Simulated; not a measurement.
## A hypothetical structure for YV3

It takes space group Pm-3m (No. 221, cubic). The conventional cell has a = 4.054 Å, b = 4.054 Å, c = 4.054 Å, α = 90.00°, β = 90.00°, γ = 90.00°. Y has 12 V at 2.87 Å nearest. Nearest to V lie 4 Y at 2.87 Å and 8 V at 2.87 Å. Farther neighbours are not listed.

```xyz
4
Lattice="4.0538 0.0000 0.0000 0.0000 4.0538 0.0000 0.0000 0.0000 4.0538" Properties=species:S:1:pos:R:3 pbc="T T T"
Y     0.0000    0.0000    0.0000
V     2.0269    0.0000    2.0269
V     2.0269    2.0269    0.0000
V     0.0000    2.0269    2.0269
```

- method: DFT, PBEsol, plane-wave PAW, files of the set soft_1, scalar-relativistic, ferromagnetic start, cell and ions relaxed at zero pressure; PAW set soft_1
- program: unnamed code
- settings: cutoff 420 eV, 7×7×7 k-mesh, Fermi-Dirac occupations, smearing width 0.05 eV, collinear spin, PAW set soft 1, starting moments 0 2 2 2 μB
- cost: 1 run, 15 s in all on 4 threads of Intel Xeon Platinum 8375C at 2.90GHz (Ice Lake), shared host (the runs of this entry)
- notes: The program’s warnings: seeded moment not kept.
- space group, relaxed: Pm-3m
- conventional cell: a = 4.054, b = 4.054, c = 4.054 Å; α = 90.0°, β = 90.0°, γ = 90.0°
- volume per atom: 16.65 Å³ (guess 16.98)
- total moment: 0.00 μB in the cell of 4 atoms

YV3 relaxes to Pm-3m with a = 4.054, b = 4.054 and c = 4.054 Å. The guessed volume was 2 % too large.

[Logs are printed without paths, hosts, clocks, repeated set-up lines and the standing remarks that a program may print on its own settings, such as how far it seeks lower states.]

[Hosts, paths, dates, database ids (printed as entryN), source tags and the programs' standing remarks are cut or masked in the printed files.]
